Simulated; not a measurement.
## The 1T-HfSSe monolayer between two gates

Aim: charge, voltage and capacitance of the 1T-HfSSe monolayer in a field-effect set-up.

Main program and level: unnamed code; plane-wave DFT, PBE-D3(BJ), built-in PAW.

## 1. The starting structure

The cell holds 3 atoms: 1 Se, 1 Hf and 1 S. Its edges and angles: a = 3.700 Å, b = 3.700 Å, c = 37.762 Å, α = 90.0°, β = 90.0°, γ = 120.0°. Vacuum lies along c.

## 2. Relaxation

The starting cell is a guess, so the in-plane lattice and the atoms are relaxed first, with the slab cut off from its images along the normal.

input.yaml

```yaml
crystal:
  lattice:
    - [3.7, 0.0, 0.0]
    - [-1.85, 3.204293994, 0.0]
    - [0.0, 0.0, 37.7621215742]
  atoms:
    - { symbol: Se, position: [0.6666666667, 0.3333333333, 0.4554828829] }
    - { symbol: Hf, position: [0.0, 0.0, 0.5032135892] }
    - { symbol: S, position: [0.3333333333, 0.6666666667, 0.5445171171] }
  periodic: [true, true, false]
kpoints:
  mp_grid: { grid: [12, 12, 1] }
hamiltonian:
  xc: pbe
  dispersion: d3bj
scf:
  occupations: { method: fermi_dirac, width: 0.05 }
  convergence: { dr2_threshold: 1.0e-09 }
relax:
  f_tol: 0.004
  max_steps: 90
  cell: {}
output:
  write_potential: true
  write_density: true
  volumetric_format: npy
```

The run is started by

```console
$ dft run input.yaml --threads 4 --pin off --max-ram 6144MiB --backend cpu --events-out ev --progress --plain --runs-dir out
```

Numbers of over 12 decimals in the logs are rounded to 6 here.

What it wrote:

```text
Warning: relax.cell: scf.convergence.dr2_threshold = 1e-9 eV is looser than the 1.68023650861e-10 eV advised for a relaxation that steers and ends on the stress (1e-10 eV for each atom of the cell: 3, times the square of relax.cell.stress_2d_tol = 0.05 N/m over 13.4 Å (the atoms' height at the walk's start and 5 Å past either face), 3.742e-2 GPa, over a crystal's default 0.05). What an SCF threshold leaves in a stress goes as its square root, and in the free energy as the threshold itself, and one threshold admits the most on a small cell: [figures from the program's tests cut] Set scf.convergence.dr2_threshold to 1.68023650861e-10 eV or tighter. [rest of the remark cut]
Engine: dft, x86_64-unknown-linux-gnu
Pseudopotentials: kind: paw
Pseudopotential: Se, paw, valence charge 16, recommended cutoff 420 eV (normal), Se.paw
Pseudopotential: Hf, paw, valence charge 26, recommended cutoff 420 eV (normal), Hf.paw
Pseudopotential: S, paw, valence charge 6, recommended cutoff 420 eV (normal), S.paw
Functional definition: PBE
  parameter kappa = 0.804
  parameter beta = 0.066725
  exchange = pbe_x(kappa = kappa, mu = beta*pi^2/3)
  correlation = pbe_c(beta = beta)
Crystal: 3 atoms, lattice volume = 447.703 Å³
Basis set: ecut = 420 eV, 8755 PW (Γ), exchange–correlation on 50×50×512 points (8 copies of the dense FFT grid, shifted against one another)
Bands: 29, of which v1, the nominal top of the filled ones, is band 24 counted from 1 (23 counted from 0)
Symmetry: 6 space group operations
Space group: P3m1 (ITA 156), of the structure as read, at distance tolerance 7.7e-5 Å
k-points: 19 of 144 (time reversal used)
Non-local potential: Se, projectors of the file, l = 0: 2, l = 1: 2, l = 2: 3, l = 3: 1
Non-local potential: Hf, projectors of the file, l = 0: 3, l = 1: 2, l = 2: 2, l = 3: 3
Non-local potential: S, projectors of the file, l = 0: 2, l = 1: 2, l = 2: 2
PAW form: soft (Blöchl's): semilocal exchange-correlation on the pseudo side does not see the compensation charge
PAW one-centre angular grid: Se, 590 points (default); XC on 64 Gauss nodes
PAW one-centre angular grid: Hf, 590 points (default); XC on 64 Gauss nodes
PAW one-centre angular grid: S, 110 points (default); XC on 64 Gauss nodes
Initial density: superposition of atomic densities (neutral atoms: chi_scale 0, normalization atom), corrected by the library's trained network
Initial wavefunctions: pseudopotential atomic-orbital guess
Functional: x = pbe(κ = 0.804, μ = 0.219515), c = pbe(β = 0.066725)
SCF iter   1: F=—  HF=-22097.272966 eV  |F-HF|=—  |Δ(HF+E_count)|=         —  Δρ=1.11e-3  dr2=6.32e-2  ethr=1.77e-3  ⟨swp⟩=12.5  Hψ=3364  notcnv=0
preconditioner: auto → Resta (q_TF=auto, 1.880 Å⁻¹)  ε∞=1.7  [insulator: Δε(μ)=0.401 eV  Ē_g=11.758 eV  σ=0.050 eV  W_gap=0.96  n_scr=22 (ndim 8)  ℏωp=9.6 eV  f_vac=0.815  D(μ)=0.03/eV (n_scr^D=0)  ε∞_Penn≈1.7  vacuum switching on, ρ_ref=1.0e-2 e/Å³]
SCF iter   2: F=—  HF=-22097.294988 eV  |F-HF|=—  |Δ(HF+E_count)|=   2.20e-2  Δρ=2.49e-3  dr2=3.14e-1  ethr=1.32e-4  ⟨swp⟩=4.6  Hψ=1365  notcnv=0  defer=3
preconditioner: auto → LDOS  [insulator: Δε(μ)=0.215 eV  Ē_g=11.761 eV  σ=0.050 eV  W_gap=0.77  n_scr=22 (ndim 8)  ℏωp=9.6 eV  f_vac=0.815  D(μ)=0.17/eV (n_scr^D=2)  ε∞_Penn≈1.7  β→1.0]
SCF iter   3: F=—  HF=-22097.266824 eV  |F-HF|=—  |Δ(HF+E_count)|=   2.82e-2  Δρ=3.67e-4  dr2=1.38e-3  ethr=1.32e-4  ⟨swp⟩=3.6  Hψ=896  notcnv=0  defer=3
SCF iter   4: F=—  HF=-22097.266424 eV  |F-HF|=—  |Δ(HF+E_count)|=   4.00e-4  Δρ=1.13e-4  dr2=1.34e-4  ethr=2.88e-6  ⟨swp⟩=3.3  Hψ=1196  notcnv=0  defer=3
SCF iter   5: F=—  HF=-22097.266451 eV  |F-HF|=—  |Δ(HF+E_count)|=   2.70e-5  Δρ=6.48e-5  dr2=7.42e-5  ethr=2.78e-7  ⟨swp⟩=3.3  Hψ=1048  notcnv=0  defer=3
SCF iter   6: F=—  HF=-22097.266423 eV  |F-HF|=—  |Δ(HF+E_count)|=   2.82e-5  Δρ=1.28e-5  dr2=8.98e-7  ethr=1.55e-7  ⟨swp⟩=2.5  Hψ=718  notcnv=0  defer=3
SCF iter   7: F=—  HF=-22097.266510 eV  |F-HF|=—  |Δ(HF+E_count)|=   8.73e-5  Δρ=3.98e-6  dr2=1.37e-7  ethr=1.87e-9  ⟨swp⟩=3.5  Hψ=1268  notcnv=0  defer=3
SCF iter   8: F=—  HF=-22097.266510 eV  |F-HF|=—  |Δ(HF+E_count)|=   8.33e-8  Δρ=1.57e-6  dr2=1.78e-8  ethr=2.86e-10  ⟨swp⟩=3.4  Hψ=1216  notcnv=0  defer=3
SCF iter   9: F=—  HF=-22097.266510 eV  |F-HF|=—  |Δ(HF+E_count)|=   7.87e-9  Δρ=5.94e-7  dr2=1.55e-9  ethr=3.70e-11  ⟨swp⟩=2.8  Hψ=1079  notcnv=0  defer=3
SCF iter  10: F=-22097.266510 eV  HF=-22097.266510 eV  |F-HF|=3.12e-9  |Δ(HF+E_count)|=   1.38e-8  Δρ=1.38e-7  dr2=6.59e-11  ethr=2.08e-12  ⟨swp⟩=11.5  Hψ=4112  notcnv=0
SCF 1 converged in 10 iterations: F = -22097.266510 eV  dr2 = 6.59e-11
  greatest PAW one-centre occupation: 1.000 electrons in one spin orbital (limit 2), on the Se atom at site 0 (counted from 0), in its partial waves of l = 2
relax step   1: F+E_penalty+E_count = -22097.26650991 eV  Δ(F+E_penalty+E_count) = +0.000e0 eV  max|allowed force component| = 1.798e0 eV/Å  Δτ_max = 0.0000 Å  P = -3.891 N/m  Ω = 447.703 Å³  fix = [c, alpha, beta]  reactions: c -0.000 N/m  (10 SCF iters, accepted)
Crystal: 3 atoms, lattice volume = 444.465 Å³
Basis set: ecut = 420 eV, 8707 PW (Γ), exchange–correlation on 50×50×512 points (8 copies of the dense FFT grid, shifted against one another)
Initial density: handed on by an earlier stage of this run
Initial wavefunctions: those handed on with the density
iter 1 solved again at ethr=5.54e-4 eV; its pass at ethr=3.10e-3 eV (dr2=2.66e-1 eV) is discarded
SCF iter   1: F=—  HF=-22097.639839 eV  |F-HF|=—  |Δ(HF+E_count)|=         —  Δρ=4.23e-3  dr2=2.85e-1  ethr=5.54e-4  ⟨swp⟩=2.0  Hψ=3893  notcnv=0
preconditioner: auto → Resta (q_TF=auto, 1.883 Å⁻¹)  ε∞=1.6  [insulator: Δε(μ)=0.714 eV  Ē_g=12.070 eV  σ=0.050 eV  W_gap=1.00  n_scr=22 (ndim 8)  ℏωp=9.6 eV  f_vac=0.825  D(μ)=0.00/eV (n_scr^D=0)  ε∞_Penn≈1.6  vacuum switching on, ρ_ref=1.1e-2 e/Å³]
SCF iter   2: F=—  HF=-22097.602973 eV  |F-HF|=—  |Δ(HF+E_count)|=   3.69e-2  Δρ=2.72e-3  dr2=1.03e-1  ethr=5.54e-4  ⟨swp⟩=4.3  Hψ=1038  notcnv=0
SCF iter   3: F=—  HF=-22097.580566 eV  |F-HF|=—  |Δ(HF+E_count)|=   2.24e-2  Δρ=1.02e-3  dr2=7.92e-3  ethr=2.15e-4  ⟨swp⟩=3.8  Hψ=1162  notcnv=0  defer=2
SCF iter   4: F=—  HF=-22097.581231 eV  |F-HF|=—  |Δ(HF+E_count)|=   6.65e-4  Δρ=7.12e-4  dr2=1.37e-2  ethr=1.65e-5  ⟨swp⟩=3.4  Hψ=1201  notcnv=0  defer=3
SCF iter   5: F=—  HF=-22097.579726 eV  |F-HF|=—  |Δ(HF+E_count)|=   1.51e-3  Δρ=2.07e-4  dr2=1.65e-4  ethr=1.65e-5  ⟨swp⟩=2.2  Hψ=766  notcnv=0  defer=6
SCF iter   6: F=—  HF=-22097.579795 eV  |F-HF|=—  |Δ(HF+E_count)|=   6.96e-5  Δρ=7.18e-5  dr2=2.08e-5  ethr=3.43e-7  ⟨swp⟩=3.3  Hψ=1229  notcnv=0  defer=6
[...]
iter 1 solved again at ethr=1.05e-5 eV; its pass at ethr=3.10e-3 eV (dr2=5.03e-3 eV) is discarded
SCF iter   1: F=—  HF=-22097.588077 eV  |F-HF|=—  |Δ(HF+E_count)|=         —  Δρ=5.93e-4  dr2=4.72e-3  ethr=1.05e-5  ⟨swp⟩=3.0  Hψ=3258  notcnv=0
preconditioner: auto → Resta (q_TF=auto, 1.884 Å⁻¹)  ε∞=1.6  [insulator: Δε(μ)=0.767 eV  Ē_g=12.018 eV  σ=0.050 eV  W_gap=1.00  n_scr=22 (ndim 8)  ℏωp=9.7 eV  f_vac=0.822  D(μ)=0.00/eV (n_scr^D=0)  ε∞_Penn≈1.6  vacuum switching on, ρ_ref=1.0e-2 e/Å³]
SCF iter   2: F=—  HF=-22097.587580 eV  |F-HF|=—  |Δ(HF+E_count)|=   4.96e-4  Δρ=3.99e-4  dr2=2.81e-3  ethr=9.83e-6  ⟨swp⟩=2.9  Hψ=897  notcnv=0
SCF iter   3: F=—  HF=-22097.587157 eV  |F-HF|=—  |Δ(HF+E_count)|=   4.23e-4  Δρ=1.85e-4  dr2=5.05e-4  ethr=5.85e-6  ⟨swp⟩=2.9  Hψ=1012  notcnv=0
SCF iter   4: F=—  HF=-22097.587111 eV  |F-HF|=—  |Δ(HF+E_count)|=   4.64e-5  Δρ=1.20e-4  dr2=1.55e-4  ethr=1.05e-6  ⟨swp⟩=2.7  Hψ=696  notcnv=0
SCF iter   5: F=—  HF=-22097.587099 eV  |F-HF|=—  |Δ(HF+E_count)|=   1.13e-5  Δρ=4.72e-5  dr2=1.47e-5  ethr=3.23e-7  ⟨swp⟩=2.9  Hψ=876  notcnv=0
SCF iter   6: F=—  HF=-22097.587100 eV  |F-HF|=—  |Δ(HF+E_count)|=   1.03e-6  Δρ=1.49e-5  dr2=8.68e-7  ethr=3.06e-8  ⟨swp⟩=2.6  Hψ=962  notcnv=0
SCF iter   7: F=—  HF=-22097.587184 eV  |F-HF|=—  |Δ(HF+E_count)|=   8.38e-5  Δρ=3.03e-6  dr2=2.60e-8  ethr=1.81e-9  ⟨swp⟩=3.0  Hψ=1075  notcnv=0
SCF iter   8: F=—  HF=-22097.587184 eV  |F-HF|=—  |Δ(HF+E_count)|=   2.83e-8  Δρ=1.48e-6  dr2=6.49e-9  ethr=5.41e-11  ⟨swp⟩=3.2  Hψ=1312  notcnv=0
SCF iter   9: F=—  HF=-22097.587184 eV  |F-HF|=—  |Δ(HF+E_count)|=   8.55e-9  Δρ=5.15e-7  dr2=9.69e-10  ethr=2.08e-12  ⟨swp⟩=10.1  Hψ=4877  notcnv=0
SCF iter  10: F=-22097.587184 eV  HF=-22097.587184 eV  |F-HF|=1.13e-10  |Δ(HF+E_count)|=  7.17e-10  Δρ=9.30e-8  dr2=4.21e-11  ethr=2.02e-12  ⟨swp⟩=9.4  Hψ=3730  notcnv=0
SCF 3 converged in 10 iterations: F = -22097.587184 eV  dr2 = 4.21e-11
relax step   3: F+E_penalty+E_count = -22097.58718414 eV  Δ(F+E_penalty+E_count) = -7.302e-3 eV  max|allowed force component| = 2.695e-2 eV/Å  Δτ_max = 0.0303 Å  P = -0.226 N/m  Ω = 443.196 Å³  energy of the carried Pulay correction = +8.763e-5 eV  fix = [c, alpha, beta]  reactions: c -0.000 N/m  (10 SCF iters, accepted)
[...]
relax step   4: F+E_penalty+E_count = -22097.58747571 eV  Δ(F+E_penalty+E_count) = -2.916e-4 eV  max|allowed force component| = 5.779e-3 eV/Å  Δτ_max = 0.0002 Å  P = -0.054 N/m  Ω = 442.030 Å³  energy of the carried Pulay correction = +1.104e-4 eV  fix = [c, alpha, beta]  reactions: c -0.000 N/m  (8 SCF iters, accepted)
[...]
relax step   5: F+E_penalty+E_count = -22097.58750593 eV  Δ(F+E_penalty+E_count) = -3.022e-5 eV  max|allowed force component| = 2.119e-3 eV/Å  Δτ_max = 0.0007 Å  P = -0.000 N/m  Ω = 441.561 Å³  energy of the carried Pulay correction = +1.196e-4 eV  fix = [c, alpha, beta]  reactions: c -0.000 N/m  (7 SCF iters, accepted)
Initial wavefunctions: pseudopotential atomic-orbital guess (no wavefunctions were taken with the density)
iter 1 solved again at ethr=4.10e-7 eV; its pass at ethr=3.10e-3 eV (dr2=1.97e-4 eV) is discarded
SCF iter   1: F=—  HF=-22097.587276 eV  |F-HF|=—  |Δ(HF+E_count)|=         —  Δρ=5.65e-6  dr2=3.91e-8  ethr=4.10e-7  ⟨swp⟩=5.7  Hψ=5827  notcnv=0
eigensolver tolerance schedule: the retry pair's looser diagonalisation over-reported the residual by 5029.83 of it (diagonalisation noise at 1.98 of the residual, at the tolerance the schedule requests for it); recorded, not acted on — ethr = c·dr2/N_el stays at c = 1.0e-1
preconditioner: auto → Resta (q_TF=auto, 1.885 Å⁻¹)  ε∞=1.6  [insulator: Δε(μ)=0.727 eV  Ē_g=12.028 eV  σ=0.050 eV  W_gap=1.00  n_scr=22 (ndim 8)  ℏωp=9.7 eV  f_vac=0.823  D(μ)=0.00/eV (n_scr^D=0)  ε∞_Penn≈1.6  vacuum switching on, ρ_ref=1.0e-2 e/Å³]
SCF iter   2: F=—  HF=-22097.587361 eV  |F-HF|=—  |Δ(HF+E_count)|=   8.56e-5  Δρ=3.06e-6  dr2=3.04e-8  ethr=8.15e-11  ⟨swp⟩=5.2  Hψ=2002  notcnv=0
SCF iter   3: F=—  HF=-22097.587361 eV  |F-HF|=—  |Δ(HF+E_count)|=  6.88e-10  Δρ=1.62e-6  dr2=5.52e-9  ethr=6.33e-11  ⟨swp⟩=2.8  Hψ=924  notcnv=0
SCF iter   4: F=—  HF=-22097.587361 eV  |F-HF|=—  |Δ(HF+E_count)|=   4.04e-9  Δρ=8.20e-7  dr2=1.09e-8  ethr=1.15e-11  ⟨swp⟩=3.1  Hψ=1031  notcnv=0
SCF iter   5: F=-22097.587361 eV  HF=-22097.587361 eV  |F-HF|=6.98e-10  |Δ(HF+E_count)|=  5.31e-10  Δρ=4.06e-7  dr2=4.05e-10  ethr=2.08e-12  ⟨swp⟩=13.9  Hψ=5106  notcnv=0
SCF 6 converged in 5 iterations: F = -22097.587361 eV  dr2 = 4.05e-10
relax step   6: F+E_penalty+E_count = -22097.58736146 eV  Δ(F+E_penalty+E_count) = +1.445e-4 eV  max|allowed force component| = 2.056e-3 eV/Å  Δτ_max = 0.0000 Å  P = +0.002 N/m  Ω = 441.561 Å³  fix = [c, alpha, beta]  reactions: c +0.000 N/m  stress off target by 1.96e-3 N/m on what of the cell is left free  SCF on the basis re-selected at this cell (its energy is not comparable with the rows above)  (5 SCF iters)
basis re-selected at this cell: Δ(F+E_penalty+E_count) = +1.445e-4 eV, ΔP = +0.002 N/m vs the last step (what re-selecting the basis moved, of the pressure what is left beyond the Pulay correction that the steps carried, after the strain that the cell walked since its last selection, with what the two solves' SCF thresholds leave and, on support functions, any second-order correction that the steps lacked; it is no m [...]
SCF converged after 5 iterations
Free energy (F): -22097.587361 eV
Harris-Foulkes:  -22097.587361 eV  (|F-HF|=6.98e-10)
Internal energy: -22097.587333 eV  (E = F + TS)
E sigma→0 (E₀):  -22097.587347 eV
Entropy (-TS):   -0.000028 eV (-0.009 meV/atom)
Fermi energy:    -5.376003 eV
--- Per-component energies (eV) ---
  E_band       = -1305.394225
  E_kinetic    = 646.138095
  E_local      = -153983.085273  (includes V_loc(G=0)·N_el)
  E_nonlocal   = -1811.727058
  E_hartree    = 76327.355251
  E_xc         = -501.177691
  E_vxc        = -451.485399  (∫ρ·V_xc dr)
  E_paw        = -9437.856490  (= ΣΔE_a)
  E_vpaw       = 1640.056652  (= ΣTr[D̂ρ^β])
  E_aug_tail   = -0.000582  (compensation charges beyond the density's cutoff)
  E_ewald      = 66663.490589
  E_disp       = -0.724175  (pairwise vdW)
  E_smearing   = -0.000028  (= −TS)
  E_closure    = 0.000000  (closes the sum)
  Σ components = -22097.587361   (vs F -22097.587361, Δ=0.00e0)
--- Forces (eV/Å), atoms counted from 1 ---
  atom   1  Se     0.00000000     0.00000000     0.00048469
  atom   2  Hf    -0.00000000    -0.00000000    -0.00205680
  atom   3  S      0.00000000    -0.00000000     0.00157027
  max |Σ_I F_I| component: 1.84e-6 eV/Å
--- 2D stress c σ (N/m, compression-positive) ---
        0.001958       0.000000       0.000000
        0.000000       0.001958       0.000000
        0.000000       0.000000       0.000000
  P = ½ c Tr σ = 0.0020 N/m
--- Band table (eV; the first three rows and the last of 19) ---
  k-point 0: bands = [... 20 lower, -8.5847, -7.0064, -5.7141, -5.7141, -4.1150, -4.1150, -3.5400, -1.1754, ... 1 higher]
  k-point 1: bands = [... 20 lower, -8.5513, -6.8487, -6.2905, -5.9438, -4.0907, -3.8425, -3.3430, -1.0761, ... 1 higher]
  k-point 2: bands = [... 20 lower, -8.4738, -7.4073, -6.5816, -6.3454, -4.2780, -3.3304, -2.9788, -1.4329, ... 1 higher]
  k-point 18: bands = [... 20 lower, -9.3037, -8.0407, -7.9247, -7.8324, -3.3596, -2.8134, -2.5628, -0.4969, ... 1 higher]
  the weakly bound empty levels are not read free of the cell's end (no_gap_told)
--- Relaxed structure (5 steps of the walk, 5 accepted, 1 SCFs on fresh bases) ---
  F+E_penalty+E_count = -22097.58736146 eV   max|allowed force component| = 2.056e-3 eV/Å   (the final SCF, on the basis selected at the relaxed cell)
  cell:  # Å, volume = 441.5614 Å³
    - [3.674532, 0.0, 0]
    - [-1.837266, 3.182238, 0]
    - [0, 0, 37.7621215742]
  atoms:
    - { symbol: Se, position: [0.666667, 0.333333, 0.459827] }
    - { symbol: Hf, position: [0, 0, 0.503139] }
    - { symbol: S, position: [0.333333, 0.666667, 0.540248] }
```

Run time: 54 s. Hardware: 4 threads of Intel Xeon Platinum 8259CL at 2.50GHz (Skylake/Cascade Lake), shared host; peak memory 0.9 GiB; 3.4 min of CPU time.

Step by step:

```
step  energy less that of the first step (eV)  largest force component (eV/Å)  volume (Å³)
   1                                   0.0000                          1.7984       447.70
   2                                  -0.3134                          0.3291       444.47
   3                                  -0.3207                          0.0269       443.20
   4                                  -0.3210                          0.0058       442.03
   5                                  -0.3210                          0.0021       441.56
  6*                                  -0.3209                          0.0021       441.56
```

Relaxation steps marked * repeat the geometry before them on a plane-wave basis chosen anew for their cell, so energy and pressure can jump there.

Forces are held to the 6 operations that the run works with; a distortion that breaks them can't arise in this run.

```
cell as run  before  after  change
      a (Å)   3.700  3.675  -0.7 %
      b (Å)   3.700  3.675  -0.7 %
```

The atoms that moved most (Å, along periodic axes as changes of fractional coordinates times the final cell, across vacuum about the mean position):

```
atom     dx     dy      dz  length
 Se1  0.000  0.000   0.164   0.164
  S3  0.000  0.000  -0.161   0.161
```

Final coordinates:

```cif
data_structure
_symmetry_space_group_name_H-M 'P 1'
_symmetry_Int_Tables_number 1
_cell_length_a 3.6745
_cell_length_b 3.6745
_cell_length_c 37.7621
_cell_angle_alpha 90.000
_cell_angle_beta 90.000
_cell_angle_gamma 120.000
_cell_volume 441.56
loop_
_atom_site_label
_atom_site_type_symbol
_atom_site_fract_x
_atom_site_fract_y
_atom_site_fract_z
_atom_site_occupancy
Se1 Se 0.66667 0.33333 0.45983 1
Hf2 Hf 0.00000 0.00000 0.50314 1
S3 S 0.33333 0.66667 0.54025 1
```

The lattice constant a goes from 3.700 to 3.675 Å.

(Continued in part 2 of 5.)

[Logs are printed without paths, hosts, clocks, repeated set-up lines and the standing remarks that a program may print on its own settings, such as how far it seeks lower states.]

[Hosts, paths, dates, database ids (printed as entryN), source tags and the programs' standing remarks are cut or masked in the printed files.]

[Maps of the electrostatic potential energy from the program leave out the sawtooth potential of an applied field or a dipole correction, so their vacuum need not be flat; planar profiles and work functions include it.]
